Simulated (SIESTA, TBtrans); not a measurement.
# 9 atomic layers of GaAs(001), As-terminated, between Fe(100) leads (relaxed at zero bias, lead layers held): electron transport, part 3 of 3

Which level of theory is enough for the transmission of 9 atomic layers of GaAs(001), As-terminated, between Fe(100) leads (relaxed at zero bias, lead layers held)? The current runs along the third cell vector; the first and last atoms are layers of the leads.

SIESTA 5.4.2 and TBtrans 5.4.2; PBE, numerical atomic orbitals (DZP), PseudoDojo norm-conserving files converted to PSML; other levels are named step by step (the session's first sound run).

So far, conductance (G₀): step 5 (transmission at zero bias, case PBE, DZP, periodic) 0.0985.

## (6) The junction at zero bias, case basis SZP

This step: PBE, numerical atomic orbitals (SZP), PseudoDojo norm-conserving files converted to PSML; periodic run of the junction (SIESTA 5.4.2).

Changed here: basis SZP. A smaller basis is cheaper as a rule and a larger one more complete; the conductance shows what that is worth. The electrode was run again at this level first.

File DEV.fdf:

```
SystemLabel DEV
NumberOfAtoms 43
NumberOfSpecies 3
%block ChemicalSpeciesLabel
  1 26 Fe
  2 33 As
  3 31 Ga
%endblock ChemicalSpeciesLabel
LatticeConstant 1.0 Ang
%block LatticeVectors
  4.002224 0.000000 0.000000
  0.000000 4.002224 0.000000
  0.000000 0.000000 37.590556
%endblock LatticeVectors
AtomicCoordinatesFormat Ang
%block AtomicCoordinatesAndAtomicSpecies
  0.000000 0.000000 0.707500 1
  2.001112 2.001112 0.707500 1
  2.001112 0.000000 2.122500 1
  0.000000 2.001112 2.122500 1
  0.000000 0.000000 3.537500 1
  2.001112 2.001112 3.537500 1
  2.001112 0.000000 4.952500 1
  0.000000 2.001112 4.952500 1
  0.000000 0.000000 6.367500 1
  2.001112 2.001112 6.367500 1
  2.001112 0.000000 7.782500 1
  0.000000 2.001112 7.782500 1
  0.000000 0.000000 9.190202 1
  2.001112 2.001112 9.193229 1
  2.001112 0.000000 10.591486 1
  -0.000000 2.001112 10.650423 1
  -0.000000 -0.000000 12.103911 2
  2.001112 -0.000000 13.744957 3
  2.001112 2.001112 15.181473 2
  0.000000 2.001112 16.645502 3
  0.000000 0.000000 18.087109 2
  2.001112 -0.000000 19.529353 3
  2.001112 2.001112 20.993646 2
  -0.000000 2.001112 22.429507 3
  0.000000 -0.000000 24.070881 2
  2.001112 -0.000000 25.523744 1
  -0.000000 2.001112 25.587549 1
  0.000000 0.000000 26.986233 1
  2.001112 2.001112 26.983253 1
  2.001112 0.000000 28.398879 1
  -0.000000 2.001112 28.404303 1
  0.000000 0.000000 29.808056 1
  2.001112 2.001112 29.808056 1
  2.001112 0.000000 31.223056 1
  0.000000 2.001112 31.223056 1
  0.000000 0.000000 32.638056 1
  2.001112 2.001112 32.638056 1
  2.001112 0.000000 34.053056 1
  0.000000 2.001112 34.053056 1
  0.000000 0.000000 35.468056 1
  2.001112 2.001112 35.468056 1
  2.001112 0.000000 36.883056 1
  0.000000 2.001112 36.883056 1
%endblock AtomicCoordinatesAndAtomicSpecies
%block DM.InitSpin
  1 2.50
  2 2.50
  3 2.50
  4 2.50
  5 2.50
  6 2.50
  7 2.50
  8 2.50
  9 2.50
  10 2.50
  11 2.50
  12 2.50
  13 2.50
  14 2.50
  15 2.50
  16 2.50
  26 2.50
  27 2.50
  28 2.50
  29 2.50
  30 2.50
  31 2.50
  32 2.50
  33 2.50
  34 2.50
  35 2.50
  36 2.50
  37 2.50
  38 2.50
  39 2.50
  40 2.50
  41 2.50
  42 2.50
  43 2.50
%endblock DM.InitSpin
XC.Functional GGA
XC.Authors PBE
PAO.BasisSize SZP
PAO.EnergyShift 0.01 Ry
PAO.SplitNorm 0.15
Mesh.Cutoff 300 Ry
ElectronicTemperature 300 K
Spin polarized
MaxSCFIterations 200
SCF.MustConverge true
SCF.DM.Tolerance 0.0001
SCF.H.Tolerance 0.001 eV
SCF.Mixer.Method Pulay
SCF.Mixer.Weight 0.05
SCF.Mixer.History 10
WriteMullikenPop 1
%block kgrid.MonkhorstPack
  6 0 0 0.0
  0 6 0 0.0
  0 0 2 0.0
%endblock kgrid.MonkhorstPack
%block TS.Elecs
  Left
  Right
%endblock TS.Elecs
%block TS.Elec.Left
  HS ELEC.TSHS
  DM-init bulk
  chemical-potential Left
  semi-inf-direction -A3
  electrode-position 1
  bulk true
  Eta 0.0001 eV
  Out-of-core true
  tbt.Out-of-core false
%endblock TS.Elec.Left
%block TS.Elec.Right
  HS ELEC.TSHS
  DM-init bulk
  chemical-potential Right
  semi-inf-direction +A3
  electrode-position end -1
  bulk true
  Eta 0.0001 eV
  Out-of-core true
  tbt.Out-of-core false
%endblock TS.Elec.Right
%block TS.ChemPots
  Left
  Right
%endblock TS.ChemPots
%block TS.ChemPot.Left
  mu V/2
  contour.eq
    begin
      C-Left
      T-Left
    end
%endblock TS.ChemPot.Left
%block TS.Contour.C-Left
  part circle
  from -110.0 eV + V/2 to -10 kT + V/2
  points 40
  method g-legendre
%endblock TS.Contour.C-Left
%block TS.Contour.T-Left
  part tail
  from prev to inf
  points 10
  method g-fermi
%endblock TS.Contour.T-Left
%block TS.ChemPot.Right
  mu -V/2
  contour.eq
    begin
      C-Right
      T-Right
    end
%endblock TS.ChemPot.Right
%block TS.Contour.C-Right
  part circle
  from -110.0 eV - V/2 to -10 kT - V/2
  points 40
  method g-legendre
%endblock TS.Contour.C-Right
%block TS.Contour.T-Right
  part tail
  from prev to inf
  points 10
  method g-fermi
%endblock TS.Contour.T-Right
TS.Elecs.Neglect.Principal true
TS.Contours.Eq.Pole 2.5 eV
%block TS.Contours.nEq
  neq
%endblock TS.Contours.nEq
%block TS.Contour.nEq.neq
  part line
  from -|V|/2 - 5 kT to |V|/2 + 5 kT
  delta 0.02 eV
  method mid-rule
%endblock TS.Contour.nEq.neq
Diag.ParallelOverK true
SaveElectrostaticPotential true
DM.UseSaveDM true
SolutionMethod diagon
TS.HS.Save true
```

Launch:

```bash
OMP_NUM_THREADS=1 mpirun -n 4 siesta DEV.fdf > szp.scf0.out
```

Elapsed: 21 min, on 4 MPI ranks of Arm Neoverse V2, shared host; peak memory 1.6 GiB.

This step gave:

```yaml
free_energy: -138653.6610 eV
fermi_energy: -3.870 eV
orbitals: 568
```

Mulliken moment by element, in μB:

| element | atoms | mean | spread (r.m.s.) | least | largest |
| --- | --- | --- | --- | --- | --- |
| Fe | 34 | 2.22 | 0.15 | 2.09 | 2.63 |
| As | 5 | -0.03 | 0.07 | -0.12 | 0.02 |
| Ga | 4 | 0.00 | 0.01 | -0.01 | 0.01 |

The atoms farthest from the mean of their element:

| atom | x, y, z (Å) | Mulliken moment (μB) |
| --- | --- | --- |
| Fe15 | 2.00, 0.00, 10.59 | 2.63 |
| Fe27 | 0.00, 2.00, 25.59 | 2.63 |
| Fe26 | 2.00, 0.00, 25.52 | 2.59 |
| Fe16 | 0.00, 2.00, 10.65 | 2.59 |
| Fe33 | 2.00, 2.00, 29.81 | 2.09 |
| Fe10 | 2.00, 2.00, 6.37 | 2.11 |
| Fe29 | 2.00, 2.00, 26.98 | 2.32 |
| Fe14 | 2.00, 2.00, 9.19 | 2.31 |

The largest force on an atom between the electrode layers is 0.39 eV/Å.

## (7) T(E) at 0 V, case basis SZP

This step: PBE, numerical atomic orbitals (SZP), PseudoDojo norm-conserving files converted to PSML; Hamiltonian of the periodic cell between leads' self-energies (TBtrans 5.4.2).

File TBT.fdf:

```
TS.Voltage 0 eV
TBT.HS DEV.TSHS
%block TBT.k
  12 0 0 0.0
  0 12 0 0.0
  0 0 1 0.0
%endblock TBT.k
%block TBT.Contour.line
  from -1.02 eV to 1.02 eV
  delta 0.04 eV
  method mid-rule
%endblock TBT.Contour.line
TBT.T.Bulk true
TBT.DOS.Gf true
TBT.T.Eig 0
TBT.Elecs.Eta 0.0001 eV
%include DEV.fdf
```

Launch:

```bash
OMP_NUM_THREADS=1 mpirun -n 4 tbtrans TBT.fdf > szp.tbt0.out
```

Run time: 11 min. Hardware: 4 MPI ranks; peak memory 0.28 GiB.

Numbers from this step:

```yaml
transmission_of_spin_up: 0.1442
transmission_of_spin_down: 0.03518
open_channels_spin_up: 4.435
open_channels_spin_down: 1.374
conductance: 0.09074 G₀
conductance_per_area: 4.39e13 S/m²
```

Each spin. Transmission against energy, zero at the Fermi level:

| energy (eV) | up | down |
| --- | --- | --- |
| -1.000 | 0.0816 | 0.00764 |
| -0.960 | 0.0600 | 0.00653 |
| -0.880 | 0.0925 | 0.00517 |
| -0.840 | 0.0922 | 0.00485 |
| -0.800 | 0.0994 | 0.00553 |
| -0.720 | 0.105 | 0.00631 |
| -0.680 | 0.105 | 0.0158 |
| -0.640 | 0.106 | 0.00744 |
| -0.560 | 0.107 | 0.0139 |
| -0.520 | 0.105 | 0.0214 |
| -0.440 | 0.106 | 0.0142 |
| -0.400 | 0.110 | 0.0177 |
| -0.360 | 0.107 | 0.0248 |
| -0.280 | 0.115 | 0.0266 |
| -0.240 | 0.113 | 0.0506 |
| -0.200 | 0.108 | 0.109 |
| -0.120 | 0.106 | 0.0987 |
| -0.080 | 0.105 | 0.112 |
| -0.040 | 0.109 | 0.0425 |
| 0.000 | 0.144 | 0.0352 |
| 0.040 | 0.117 | 0.0624 |
| 0.080 | 0.118 | 0.111 |
| 0.120 | 0.118 | 0.147 |
| 0.200 | 0.132 | 0.190 |
| 0.240 | 0.146 | 0.127 |
| 0.280 | 0.149 | 0.123 |
| 0.360 | 0.130 | 0.0756 |
| 0.400 | 0.126 | 0.0667 |
| 0.440 | 0.155 | 0.0697 |
| 0.520 | 0.175 | 0.0426 |
| 0.560 | 0.182 | 0.0742 |
| 0.640 | 0.199 | 0.0561 |
| 0.680 | 0.203 | 0.0719 |
| 0.720 | 0.218 | 0.0619 |
| 0.800 | 0.234 | 0.0358 |
| 0.840 | 0.246 | 0.0581 |
| 0.880 | 0.261 | 0.0534 |
| 0.960 | 0.287 | 0.115 |
| 1.000 | 0.306 | 0.137 |

The conductance is 0.0907 G0, 7.9 % under that of the case PBE, DZP, periodic. Per area that is a resistance of 0.0228 Ω µm².

## (8) Levels compared

This step: transmission of one junction over levels of basis, functional and code, with cost (SIESTA post-processed).

The levels are set side by side. They share one geometry, unless a row names other leads, so they differ by the settings that each row names.

Times from shared hosts. Ladder, by row:

| level | program | T at E_F, sum over listed spins | conductance (G0) | r.m.s. of T(E) from the first row | core-minutes, all zero-bias steps |
| --- | --- | --- | --- | --- | --- |
| PBE, DZP, periodic | TBtrans | 0.1855 | 0.09851 | 0 | 314.6 |
| basis SZP | TBtrans | 0.1794 | 0.09074 | 0.02214 | 130.4 |

1e-10 stands for smaller values and for energies where a level's lead has no channel. The transmission by energy, zero at the Fermi level:

| energy (eV) | PBE, DZP, periodic | basis SZP |
| --- | --- | --- |
| -1.000 | 0.0814 | 0.0893 |
| -0.920 | 0.139 | 0.0817 |
| -0.880 | 0.109 | 0.0977 |
| -0.800 | 0.116 | 0.105 |
| -0.720 | 0.122 | 0.112 |
| -0.640 | 0.131 | 0.114 |
| -0.600 | 0.134 | 0.118 |
| -0.520 | 0.133 | 0.126 |
| -0.440 | 0.138 | 0.120 |
| -0.360 | 0.157 | 0.132 |
| -0.320 | 0.167 | 0.134 |
| -0.240 | 0.186 | 0.164 |
| -0.160 | 0.200 | 0.214 |
| -0.120 | 0.209 | 0.204 |
| -0.080 | 0.245 | 0.217 |
| -0.040 | 0.173 | 0.151 |
| 0.000 | 0.186 | 0.179 |
| 0.040 | 0.196 | 0.179 |
| 0.120 | 0.258 | 0.265 |
| 0.160 | 0.302 | 0.276 |
| 0.240 | 0.275 | 0.273 |
| 0.320 | 0.244 | 0.237 |
| 0.360 | 0.248 | 0.205 |
| 0.440 | 0.238 | 0.224 |
| 0.520 | 0.232 | 0.217 |
| 0.600 | 0.267 | 0.254 |
| 0.640 | 0.265 | 0.255 |
| 0.720 | 0.272 | 0.280 |
| 0.800 | 0.290 | 0.270 |
| 0.880 | 0.339 | 0.314 |
| 0.920 | 0.379 | 0.345 |
| 1.000 | 0.454 | 0.443 |

## (9) What came out

```json
{
  "conductance, PBE, DZP, periodic": "0.0985 G₀",
  "conductance, basis SZP": "0.0907 G₀",
  "largest force component left on a free atom in the relaxation shown, at its settings": "0.0727 eV/Å"
}
```

The conductance is 0.0985 G0 by PBE, DZP, periodic and spans 0.0907 (basis SZP) to 0.0985 G0 (PBE, DZP, periodic) over the 2 levels of the ladder counted here; side tests aren't counted. So the choice hardly matters here. In the case PBE, DZP, periodic the junction passes 3.4 % of what the lead's channels allow. Its spin polarisation (up − down)/(up + down) at the Fermi level is 36 %, and it runs from -3.3 to 43 % within 0.08 eV. Among rungs that give a conductance the cost spans 130 to 315 core-minutes on shared hosts, where costs within about 30 % count as alike and the number of cycles enters too; among the ladder's rungs the cheapest within 10 % of the conductance by PBE, DZP, periodic is basis SZP, a match at the Fermi level that need not hold over the whole curve. In the case PBE, DZP, periodic T(E), summed over spins, doesn't run one way near the Fermi level; it lies from 0.17 to 0.27 within 0.08 eV. The transverse mesh and the energy step were not refined, so the conductance is not shown to be converged. The barrier is strained to the lead's lattice, with one termination and registry; semilocal functionals give it too small a gap. Of the session's 8 records, 1 is not shown: repeated electrode runs and relaxations, cycles of the same form as earlier ones, some side tests of settings, or summaries that rest on unsound runs.

[Logs are printed without paths, hosts, clocks, repeated set-up lines and the standing remarks that a program may print on its own settings, such as how far it seeks lower states.]

[Hosts, paths, dates, database ids (printed as entryN), source tags and the programs' standing remarks are cut or masked in the printed files.]
